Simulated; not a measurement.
# N on Mo(110): change of the work function

Aim: the work function of Mo(110) at several coverages of N (longbridge site), and the dipole that each adsorbate carries.

Method: plane-wave DFT, PBE, built-in PAW, in the first sound run; inputs show where later runs differ.

Most raw output is cut from this account.

## Step 1: Set-up

The cell holds 4 atoms: 4 Mo. Cell: a = 2.728 Å, b = 2.728 Å, c = 24.682 Å, α = 90.0°, β = 90.0°, γ = 70.5°. Vacuum lies along c.

## Step 2: The clean slab

The bare slab comes first, as the zero from which every change is counted. The two lowest layers are held at bulk places and the upper ones relax. The dipole correction removes the false field that a one-sided slab makes across the periodic vacuum, so each face gets a flat vacuum level of its own.

Contents of input.yaml:

```yaml
crystal:
  lattice:
    - [2.2273863607, -1.575, 0.0]
    - [2.2273863607, 1.575, 0.0]
    - [0.0, 0.0, 24.6821590822]
  atoms:
    - { symbol: Mo, position: [0.0, 0.0, 0.3646358477] }
    - { symbol: Mo, position: [0.5, 0.5, 0.4548786159] }
    - { symbol: Mo, position: [0.0, 0.0, 0.5451213841] }
    - { symbol: Mo, position: [0.5, 0.5, 0.6353641523] }
kpoints:
  mp_grid: { grid: [12, 12, 1] }
hamiltonian:
  xc: pbe
scf:
  occupations: { method: fermi_dirac, width: 0.1 }
  convergence: { dr2_threshold: 1.0e-08 }
efield:
  axis: 3
  dipole_correction: true
  ramp_position: 0.97
  ramp_width: 0.06
relax:
  f_tol: 0.02
  max_steps: 60
  constraints: [{ sites: [0, 1] }]
output:
  write_potential: true
  write_density: true
  volumetric_format: npy
```

On the command line:

```console
$ dft run input.yaml --threads 4 --pin off --max-ram 6144MiB --backend cpu --events-out ev --progress --plain --runs-dir out
```

The job ended after 25 s (4 threads of Arm Neoverse V2, shared host; peak memory 0.65 GiB).

The steps of the relaxation:

| step | energy less that of the first step (eV) | largest force component (eV/Å) |
| --- | --- | --- |
| 1 | 0.0000 | 0.6071 |
| 2 | 0.0156 | 0.8030 |
| 3 | -0.0210 | 0.1718 |
| 4 | -0.0224 | 0.0062 |

Relaxation step 2 was tried and not accepted.

Forces are held to the 4 operations that the run works with; a distortion that breaks them can't arise in this run.

The atoms that moved most (Å):

| atom | dx | dy | dz | length |
| --- | --- | --- | --- | --- |
| Mo4 | 0.000 | 0.000 | -0.059 | 0.059 |
| Mo3 | 0.000 | 0.000 | 0.022 | 0.022 |

The relaxed structure:

```xyz
4
Lattice="2.2274 -1.5750 0.0000 2.2274 1.5750 0.0000 0.0000 0.0000 24.6822" Properties=species:S:1:pos:R:3
Mo    0.0000    0.0000    9.0000
Mo    2.2274    0.0000   11.2274
Mo    0.0000    0.0000   13.4770
Mo    2.2274    0.0000   15.6232
```

Numbers from this step:

```yaml
energy_at_zero_smearing: -19821.6053 eV
work_function_upper_face: 4.598 eV
work_function_lower_face: 4.696 eV
dipole_along_the_normal: 0.003789 e·Å
step_between_the_vacuum_levels: -0.09771 eV
```

Running mean over 2.227 Å of the planar mean; the ramp of the sawtooth is left out. Electron's electrostatic potential energy less the Fermi level against z:

| z (Å) | electron's electrostatic potential energy less the Fermi level (eV) |
| --- | --- |
| 3.5 | 4.70 |
| 4.0 | 4.69 |
| 4.5 | 4.69 |
| 5.0 | 4.68 |
| 5.5 | 4.65 |
| 6.0 | 4.55 |
| 6.5 | 4.23 |
| 7.0 | 3.21 |
| 7.5 | -0.134 |
| 8.0 | -5.98 |
| 8.5 | -10.8 |
| 9.0 | -12.4 |
| 9.5 | -12.6 |
| 10.0 | -12.7 |
| 10.5 | -12.8 |
| 11.0 | -12.9 |
| 11.5 | -12.9 |
| 12.0 | -12.7 |
| 12.5 | -12.7 |
| 13.0 | -12.8 |
| 13.5 | -13.0 |
| 14.0 | -13.4 |
| 14.5 | -13.7 |
| 15.0 | -13.3 |
| 15.5 | -12.7 |
| 16.0 | -11.5 |
| 16.5 | -7.48 |
| 17.0 | -1.49 |
| 17.5 | 2.59 |
| 18.0 | 3.99 |
| 18.5 | 4.41 |
| 19.0 | 4.54 |
| 19.5 | 4.58 |
| 20.0 | 4.59 |
| 20.5 | 4.60 |
| 21.0 | 4.60 |
| 21.5 | 4.60 |

The relaxation took 4 steps and lowered the energy by 0.022 eV; the largest force on the free atoms ends at 0.0062 eV/Å.

The work function of the upper face is 4.60 eV.

## Step 3: The covered slab, k-mesh 6×6×1, coverage 0.25 ML

System of this step: Mo16N (N/Mo(110)). The cell holds 17 atoms: 16 Mo and 1 N. Its edges and angles: a = 5.456 Å, b = 5.456 Å, c = 26.230 Å, α = 90.0°, β = 90.0°, γ = 70.5°. Vacuum lies along c.

The clean slab as it ended is repeated in the plane and the adsorbate is set on one face; the cell's size fixes the coverage, and the k-mesh shrinks with it to keep the sampling density about even. Adsorbate and upper layers relax, since the dipole depends on the height.

Contents of input.yaml:

```yaml
crystal:
  lattice:
    - [4.4547727214, -3.15, 0.0]
    - [4.4547727214, 3.15, 0.0]
    - [0.0, 0.0, 26.2299792417]
  atoms:
    - { symbol: Mo, position: [0.0, 0.0, 0.3431188381] }
    - { symbol: Mo, position: [0.25, 0.25, 0.4280364181] }
    - { symbol: Mo, position: [0.0, 0.0, 0.5138016312] }
    - { symbol: Mo, position: [0.25, 0.25, 0.5956221963] }
    - { symbol: Mo, position: [0.0, 0.5, 0.3431188381] }
    - { symbol: Mo, position: [0.25, 0.75, 0.4280364181] }
    - { symbol: Mo, position: [0.0, 0.5, 0.5138016312] }
    - { symbol: Mo, position: [0.25, 0.75, 0.5956221963] }
    - { symbol: Mo, position: [0.5, 0.0, 0.3431188381] }
    - { symbol: Mo, position: [0.75, 0.25, 0.4280364181] }
    - { symbol: Mo, position: [0.5, 0.0, 0.5138016312] }
    - { symbol: Mo, position: [0.75, 0.25, 0.5956221963] }
    - { symbol: Mo, position: [0.5, 0.5, 0.3431188381] }
    - { symbol: Mo, position: [0.75, 0.75, 0.4280364181] }
    - { symbol: Mo, position: [0.5, 0.5, 0.5138016312] }
    - { symbol: Mo, position: [0.75, 0.75, 0.5956221963] }
    - { symbol: "N", position: [0.0, 0.0, 0.6568811619] }
kpoints:
  mp_grid: { grid: [6, 6, 1] }
hamiltonian:
  xc: pbe
scf:
  occupations: { method: fermi_dirac, width: 0.1 }
  convergence: { dr2_threshold: 1.0e-08 }
efield:
  axis: 3
  dipole_correction: true
  ramp_position: 0.97
  ramp_width: 0.06
relax:
  f_tol: 0.02
  max_steps: 60
  constraints: [{ sites: [0, 1, 4, 5, 8, 9, 12, 13] }]
output:
  bader: true
  dos: { projected: true, e_range: [-8, 4] }
  write_potential: true
  write_density: true
  volumetric_format: npy
  elf: true
```

Elapsed: 5 min, on 4 threads; peak memory 2.9 GiB; 19 min of CPU time.

This run has no spin polarisation although its electron count is odd.

Step by step:

| step | energy less that of the first step (eV) | largest force component (eV/Å) |
| --- | --- | --- |
| 1 | 0.0000 | 5.0358 |
| 2 | -1.1287 | 3.1305 |
| 3 | -1.4893 | 0.8120 |
| 4 | -1.5176 | 0.5120 |
| 5 | -1.5383 | 0.0471 |
| 6 | -1.5386 | 0.0094 |

Forces are held to the 4 operations that the run works with; a distortion that breaks them can't arise in this run.

The atoms that moved most (Å):

| atom | dx | dy | dz | length |
| --- | --- | --- | --- | --- |
| N17 | 0.000 | 0.000 | -0.458 | 0.458 |
| Mo12 | 0.000 | 0.030 | 0.066 | 0.072 |
| Mo8 | 0.000 | -0.030 | 0.066 | 0.072 |
| Mo15 | 0.000 | 0.000 | -0.055 | 0.055 |
| Mo11 | 0.000 | 0.000 | 0.038 | 0.038 |
| Mo7 | 0.000 | 0.000 | 0.038 | 0.038 |
| Mo16 | -0.014 | 0.000 | 0.031 | 0.034 |
| Mo4 | 0.014 | 0.000 | 0.031 | 0.034 |

Final coordinates:

```cif
data_structure
_symmetry_space_group_name_H-M 'P 1'
_symmetry_Int_Tables_number 1
_cell_length_a 5.4560
_cell_length_b 5.4560
_cell_length_c 26.2300
_cell_angle_alpha 90.000
_cell_angle_beta 90.000
_cell_angle_gamma 70.529
_cell_volume 736.15
loop_
_atom_site_label
_atom_site_type_symbol
_atom_site_fract_x
_atom_site_fract_y
_atom_site_fract_z
_atom_site_occupancy
Mo1 Mo 0.00000 0.00000 0.34312 1
Mo2 Mo 0.25000 0.25000 0.42804 1
Mo3 Mo 0.00000 0.00000 0.51312 1
Mo4 Mo 0.25153 0.25153 0.59680 1
Mo5 Mo 0.00000 0.50000 0.34312 1
Mo6 Mo 0.25000 0.75000 0.42804 1
Mo7 Mo 0.00000 0.50000 0.51527 1
Mo8 Mo 0.25473 0.74527 0.59814 1
Mo9 Mo 0.50000 0.00000 0.34312 1
Mo10 Mo 0.75000 0.25000 0.42804 1
Mo11 Mo 0.50000 0.00000 0.51527 1
Mo12 Mo 0.74527 0.25473 0.59814 1
Mo13 Mo 0.50000 0.50000 0.34312 1
Mo14 Mo 0.75000 0.75000 0.42804 1
Mo15 Mo 0.50000 0.50000 0.51170 1
Mo16 Mo 0.74847 0.74847 0.59680 1
N17 N 0.00000 0.00000 0.63941 1
```

Numbers from this step:

```yaml
energy_at_zero_smearing: -79672.1731 eV
work_function_upper_face: 4.948 eV
work_function_lower_face: 4.620 eV
dipole_along_the_normal: -0.05088 e·Å
step_between_the_vacuum_levels: 0.3281 eV
```

Running mean over 2.227 Å of the planar mean; the ramp of the sawtooth is left out. Electron's electrostatic potential energy less the Fermi level against z:

| z (Å) | electron's electrostatic potential energy less the Fermi level (eV) |
| --- | --- |
| 3.5 | 4.62 |
| 4.0 | 4.62 |
| 4.5 | 4.62 |
| 5.0 | 4.61 |
| 5.5 | 4.58 |
| 6.0 | 4.48 |
| 6.5 | 4.16 |
| 7.0 | 3.15 |
| 7.5 | -0.184 |
| 8.0 | -6.02 |
| 8.5 | -10.8 |
| 9.0 | -12.4 |
| 9.5 | -12.6 |
| 10.0 | -12.7 |
| 10.5 | -12.8 |
| 11.0 | -12.8 |
| 11.5 | -12.8 |
| 12.0 | -12.7 |
| 12.5 | -12.6 |
| 13.0 | -12.7 |
| 13.5 | -12.9 |
| 14.0 | -13.0 |
| 14.5 | -13.2 |
| 15.0 | -13.1 |
| 15.5 | -13.1 |
| 16.0 | -12.7 |
| 16.5 | -9.09 |
| 17.0 | -3.03 |
| 17.5 | 1.62 |
| 18.0 | 3.79 |
| 18.5 | 4.68 |
| 19.0 | 4.89 |
| 19.5 | 4.93 |
| 20.0 | 4.94 |
| 20.5 | 4.95 |
| 21.0 | 4.95 |
| 21.5 | 4.95 |
| 22.0 | 4.95 |
| 22.5 | 4.95 |
| 23.0 | 4.95 |

The density of states has structure finer than the step of the table below, so its rows give means over 0.25 eV, whole bins alone (the curve runs from -8 to 1.56 eV). Peaks (eV: height): -2.950: 27.7, -2.710: 37.9, -2.260: 28.8, -1.860: 28.5, -1.620: 27.2, 1.110: 29.0, 1.440: 28.3.

Table of density of states by energy, zero at the Fermi level; means over each step:

energy (eV), density of states (states/eV a cell) and a bar:
```
    -7.00        0.0 
    -6.75        0.1 
    -6.50        0.9 #
    -6.25        1.0 #
    -6.00        1.2 #
    -5.75        1.5 ##
    -5.50        3.8 ####
    -5.25        6.9 ########
    -5.00       10.6 ############
    -4.75       17.6 ####################
    -4.50       19.5 #######################
    -4.25       17.6 ####################
    -4.00       17.4 ####################
    -3.75       23.2 ###########################
    -3.50       18.2 #####################
    -3.25       18.6 ######################
    -3.00       23.1 ###########################
    -2.75       25.7 ##############################
    -2.50       19.5 #######################
    -2.25       20.6 ########################
    -2.00       21.4 #########################
    -1.75       22.7 ##########################
    -1.50       22.7 ##########################
    -1.25       20.4 ########################
    -1.00       16.5 ###################
    -0.75       14.6 #################
    -0.50       11.5 #############
    -0.25       10.7 ############
     0.00       11.9 ##############
     0.25       16.4 ###################
     0.50       18.8 ######################
     0.75       20.1 #######################
     1.00       24.1 ############################
     1.25       25.3 #############################
```

Projected DOS per atom over height of the atomic layer and energy from the Fermi level. Layers: Mo4 Mo4 Mo4 Mo4 N from below.

Ten even steps from '0' (0.00 states/eV) to '9' (2.32 states/eV), each cell a mean:
```
66661
56550
64440
42230
41120
52242
73362
64562
64552
65551
57731
45541
56542
26634
15549
01126
00012
00000
00000
00000
00000
00000
```
Columns: height of the atomic layer (Å) from 9 to 16.8 (not evenly spaced); rows upwards: energy from the Fermi level (eV) from -7.96 to 1.54.

ELF in the ca plane at fractional y = 0.000, with atoms of Mo and N within 0.2 Å of it. It is the smooth field of the valence electrons, not physical close to the nuclei.

Ten even steps from '0' (0.00) to '9' (0.83), each cell a mean:
```
68786344344348778433358669974100000000000000
36874344334425785233237999852100000000000000
33433443334533432343224677531000000000000000
44333543334553333453333333210000000000000000
33433443334433443344333321100000000000000000
37874344334424785234334432100000000000000000
68687344344337778434444442100000000000000000
78577345445348658534444542100000000000000000
58885344334336887334334432100000000000000000
25653343334423563244334331100000000000000000
33333443334543333444333332100000000000000000
33333443334543333443323455320000000000000000
25653343334423663243225898742000000000000000
58885344334337887333248889963100000000000000
78477345445358558433368339974100000000000000
```
Columns run along c (16.0 Å, from fractional 0.31 to 0.92 of the cell), rows up along a (5.5 Å). Atoms in or near the plane, at fractional coordinates: Mo at (0.34, 0.00), Mo at (0.51, 0.00), Mo at (0.34, 0.50), Mo at (0.52, 0.50), N at (0.64, 0.00).

Valence density in the ca plane at fractional y = 0.000, with atoms of Mo and N within 0.2 Å of it. It is the smooth field of the valence electrons, not physical close to the nuclei.

Values in e/Å³, 8 rows by 16 columns, each cell a mean:
```
3.1 2.7 0.3 0.3 1.0 4.4 0.7 0.3 1.8 0.8 0.0 0.0 0.0 0.0 0.0 0.0
0.5 0.5 0.3 0.3 0.3 0.6 0.3 0.3 0.3 0.1 0.0 0.0 0.0 0.0 0.0 0.0
0.9 0.8 0.3 0.3 0.4 1.2 0.4 0.3 0.2 0.0 0.0 0.0 0.0 0.0 0.0 0.0
3.9 3.5 0.3 0.3 1.1 5.5 1.1 0.3 0.1 0.0 0.0 0.0 0.0 0.0 0.0 0.0
3.1 2.7 0.3 0.3 0.8 4.4 0.9 0.3 0.1 0.0 0.0 0.0 0.0 0.0 0.0 0.0
0.5 0.5 0.3 0.3 0.3 0.6 0.3 0.3 0.2 0.0 0.0 0.0 0.0 0.0 0.0 0.0
0.9 0.8 0.3 0.3 0.4 1.2 0.3 0.3 0.6 0.2 0.0 0.0 0.0 0.0 0.0 0.0
3.9 3.5 0.3 0.3 1.3 5.5 0.9 0.3 2.4 1.1 0.0 0.0 0.0 0.0 0.0 0.0
```
Columns run along c (16.0 Å, from fractional 0.31 to 0.92 of the cell), rows up along a (5.5 Å). Atoms in or near the plane, at fractional coordinates: Mo at (0.34, 0.00), Mo at (0.51, 0.00), Mo at (0.34, 0.50), Mo at (0.52, 0.50), N at (0.64, 0.00).

Electrostatic potential energy in the ca plane at fractional y = 0.000, with atoms of Mo and N within 0.2 Å of it. With pseudopotentials it is smooth inside the atoms' cores, unlike the true potential.

Ten even steps from '0' (-69 eV) to '9' (9 eV), each cell a mean:
```
51004899999862002789996225999999999999999999
74346899999985335899998778999999999999999999
88778999889998778999889999999999999999999999
98889999889999889999889999999999999999999999
87778999889998778999989999999999999999999999
74236899999985325799999999999999999999999999
51003899999972001689999999999999999999999999
40003799999962001589999999999999999999999999
62015899999974103789999999999999999999999999
86567999999987557899999999999999999999999999
98889999889998888999889999999999999999999999
98889999889998888999889999999999999999999999
86567999999987557899989889999999999999999999
62015899999973113799997447999999999999999999
40003799999861001689996104999999999999999999
```
Columns run along c (16.0 Å, from fractional 0.31 to 0.92 of the cell; values clipped at the 3rd and 97th percentile), rows up along a (5.5 Å). Atoms in or near the plane, at fractional coordinates: Mo at (0.34, 0.00), Mo at (0.51, 0.00), Mo at (0.34, 0.50), Mo at (0.52, 0.50), N at (0.64, 0.00).

The relaxation took 6 steps and lowered the energy by 1.5 eV; the largest force on the free atoms ends at 0.0094 eV/Å.

By hand: a sheet of dipoles makes a step −p/(ε₀A) in the electron's potential. With e/ε₀ = 180.95 V·Å, p = -0.05088 e·Å and A = 28.07 Å², that is −180.95 × (-0.05088) / 28.07 = +0.328 eV, and the two vacuum levels of the run differ by +0.328 eV.

The covered face has 4.95 eV, +0.35 eV against the clean one; the bare back face has moved by -0.08 eV, a measure of how thin the slab is.

## Step 4: Adsorbate added, k-mesh 6×6×1, coverage 0.5 ML

System of this step: Mo8N (N/Mo(110)). The cell holds 18 atoms: 16 Mo and 2 N. Cell: a = 5.456 Å, b = 5.456 Å, c = 26.230 Å, α = 90.0°, β = 90.0°, γ = 70.5°. Vacuum lies along c.

Another coverage, to see how the dipoles act on each other as their distance changes.

Changes to input.yaml since step 3:

```diff
@@ -23,2 +23,3 @@
     - { symbol: "N", position: [0.0, 0.0, 0.6568811619] }
+    - { symbol: "N", position: [0.5, 0.5, 0.6568811619] }
 kpoints:
@@ -45,2 +46 @@
   volumetric_format: npy
-  elf: true
```

The job ended after 5.1 min (4 threads; peak memory 2.9 GiB; 20 min of CPU time).

Relaxation path:

| step | energy less that of the first step (eV) | largest force component (eV/Å) |
| --- | --- | --- |
| 1 | 0.0000 | 4.8435 |
| 2 | -2.5948 | 2.6707 |
| 3 | -3.1254 | 0.9519 |
| 4 | -3.1748 | 0.2940 |
| 5 | -3.1935 | 0.0509 |
| 6 | -3.1937 | 0.0176 |

Forces are held to the 8 operations that the run works with; a distortion that breaks them can't arise in this run.

The atoms that moved most (Å):

| atom | dx | dy | dz | length |
| --- | --- | --- | --- | --- |
| N18 | 0.000 | 0.000 | -0.393 | 0.393 |
| N17 | 0.000 | 0.000 | -0.393 | 0.393 |
| Mo8 | 0.000 | 0.000 | 0.128 | 0.128 |
| Mo12 | 0.000 | 0.000 | 0.128 | 0.128 |
| Mo15 | 0.000 | 0.000 | -0.064 | 0.064 |
| Mo3 | 0.000 | 0.000 | -0.064 | 0.064 |
| Mo7 | 0.000 | 0.000 | 0.060 | 0.060 |
| Mo11 | 0.000 | 0.000 | 0.060 | 0.060 |

The relaxed structure:

```cif
data_structure
_symmetry_space_group_name_H-M 'P 1'
_symmetry_Int_Tables_number 1
_cell_length_a 5.4560
_cell_length_b 5.4560
_cell_length_c 26.2300
_cell_angle_alpha 90.000
_cell_angle_beta 90.000
_cell_angle_gamma 70.529
_cell_volume 736.15
loop_
_atom_site_label
_atom_site_type_symbol
_atom_site_fract_x
_atom_site_fract_y
_atom_site_fract_z
_atom_site_occupancy
Mo1 Mo 0.00000 0.00000 0.34312 1
Mo2 Mo 0.25000 0.25000 0.42804 1
Mo3 Mo 0.00000 0.00000 0.51137 1
Mo4 Mo 0.25000 0.25000 0.59693 1
Mo5 Mo 0.00000 0.50000 0.34312 1
Mo6 Mo 0.25000 0.75000 0.42804 1
Mo7 Mo 0.00000 0.50000 0.51610 1
Mo8 Mo 0.25000 0.75000 0.60052 1
Mo9 Mo 0.50000 0.00000 0.34312 1
Mo10 Mo 0.75000 0.25000 0.42804 1
Mo11 Mo 0.50000 0.00000 0.51610 1
Mo12 Mo 0.75000 0.25000 0.60052 1
Mo13 Mo 0.50000 0.50000 0.34312 1
Mo14 Mo 0.75000 0.75000 0.42804 1
Mo15 Mo 0.50000 0.50000 0.51137 1
Mo16 Mo 0.75000 0.75000 0.59693 1
N17 N 0.00000 0.00000 0.64188 1
N18 N 0.50000 0.50000 0.64188 1
```

This step gave:

```
energy at zero smearing        : -80057.0357 eV
work function, upper face      : 5.649 eV
work function, lower face      : 4.613 eV
dipole along the normal        : -0.1607 e·Å
step between the vacuum levels : 1.036 eV
```

The density of states has structure finer than the step of the table below, so its rows give means over 0.25 eV, whole bins alone (the curve runs from -8 to 1.71 eV). Peaks (eV: height): -3.520: 27.6, -2.890: 29.7, -2.800: 27.3, -2.650: 33.5, -2.500: 31.5, 1.140: 28.3, 1.500: 28.1.

Table of density of states by energy, zero at the Fermi level; means over each step:

energy (eV), density of states (states/eV a cell) and a bar:
```
    -6.75        0.0 
    -6.50        0.6 #
    -6.25        1.0 #
    -6.00        1.2 #
    -5.75        3.2 ####
    -5.50        6.4 ########
    -5.25        7.7 #########
    -5.00       10.6 #############
    -4.75       18.1 ######################
    -4.50       19.4 #######################
    -4.25       20.0 ########################
    -4.00       20.5 #########################
    -3.75       19.7 ########################
    -3.50       18.7 ######################
    -3.25       19.3 #######################
    -3.00       23.7 ############################
    -2.75       23.7 ############################
    -2.50       20.8 #########################
    -2.25       18.3 ######################
    -2.00       20.7 #########################
    -1.75       21.8 ##########################
    -1.50       22.1 ##########################
    -1.25       19.7 ########################
    -1.00       16.9 ####################
    -0.75       13.9 #################
    -0.50       16.4 ####################
    -0.25       12.5 ###############
     0.00       10.9 #############
     0.25       14.1 #################
     0.50       16.6 ####################
     0.75       17.5 #####################
     1.00       20.8 #########################
     1.25       23.9 #############################
     1.50       25.1 ##############################
```

Projected DOS per atom over height of the atomic layer and energy from the Fermi level. Layers: Mo4 Mo4 Mo4 Mo4 N2 from below.

Ten even steps from '_' (0.00 states/eV) to '@' (1.75 states/eV), each cell a mean:
```
%%@@##%%..
##%%##**__
%%++====__
**--::--__
++----++::
##----==::
@@====**::
@@**##**::
##**%%++--
%%%%##++::
##@@@@==::
++****++::
**%%**==--
==@@##==**
::******@@
__..::==**
____..----
__________
__________
__________
__________
__________
```
Columns: height of the atomic layer (Å) from 9 to 16.8 (not evenly spaced); rows upwards: energy from the Fermi level (eV) from -7.96 to 1.65.

The relaxation took 6 steps and lowered the energy by 3.2 eV; the largest force on the free atoms ends at 0.018 eV/Å.

The covered face has 5.65 eV, +1.05 eV against the clean one; the bare back face has moved by -0.08 eV, a measure of how thin the slab is.

(Continued in part 2 of 2.)

[Logs are printed without paths, hosts, clocks, repeated set-up lines and the standing remarks that a program may print on its own settings, such as how far it seeks lower states.]

[Hosts, paths, dates, database ids (printed as entryN), source tags and the programs' standing remarks are cut or masked in the printed files.]

[Maps of the electrostatic potential energy from the program leave out the sawtooth potential of an applied field or a dipole correction, so their vacuum need not be flat; planar profiles and work functions include it.]

[The density of states shown here was stored with 400 of the rows of the run's finer table, so its peaks can read low, often by over a quarter, or be missed, and its means over a window can be off by a tenth or more.]
